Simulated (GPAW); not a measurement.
Records of electronic-structure calculations.

```
black arsenene monolayer: work function by functional and basis
1.0
     4.75142    0.00000    0.00000
     0.00000    3.68700    0.00000
     0.00000    0.00000   20.40370
As
4
Direct
  0.07074 0.00000 0.44110
  0.42909 0.50000 0.44110
  0.92926 0.00000 0.55890
  0.57091 0.50000 0.55890
# method: GPAW, PAW setups; slab in vacuum (and 2 further levels or steps)
# program: GPAW 26.7.0
# settings of one run: mode pw, cutoff 400 eV, PBE, k mesh (6, 8), fermi-dirac smearing, smearing width 0.05 eV, nbands 160, dipole on, probe 6.8 Å, vac 9 Å
# cost: 9 runs, 17 min in all on 1 thread of Arm Neoverse V2, shared host (the runs of this entry)
# notes: Work functions of a gapped slab move with the place of the Fermi level in the gap; over the runs without a planted fault the highest filled level on the mesh lies 4.59 (RPBE) to 5.03 eV (vdW-DF2) under the upper vacuum level. The layer’s cell and atoms come from the relaxation; spin-orbit coupling and temperature are left out.
# work function, both faces (Fermi level placed in the gap by the smearing): 4.24 eV
# ionisation energy from the upper face (highest filled level on the mesh): 4.68 eV
# electron affinity from the upper face (lowest empty Kohn-Sham level on the mesh): 3.83 eV
# dipole along the normal: -2.9e-4 e Å
```

[Logs are printed without paths, hosts, clocks, repeated set-up lines and the standing remarks that a program may print on its own settings, such as how far it seeks lower states.]

[Hosts, paths, dates, database ids (printed as entryN), source tags and the programs' standing remarks are cut or masked in the printed files.]
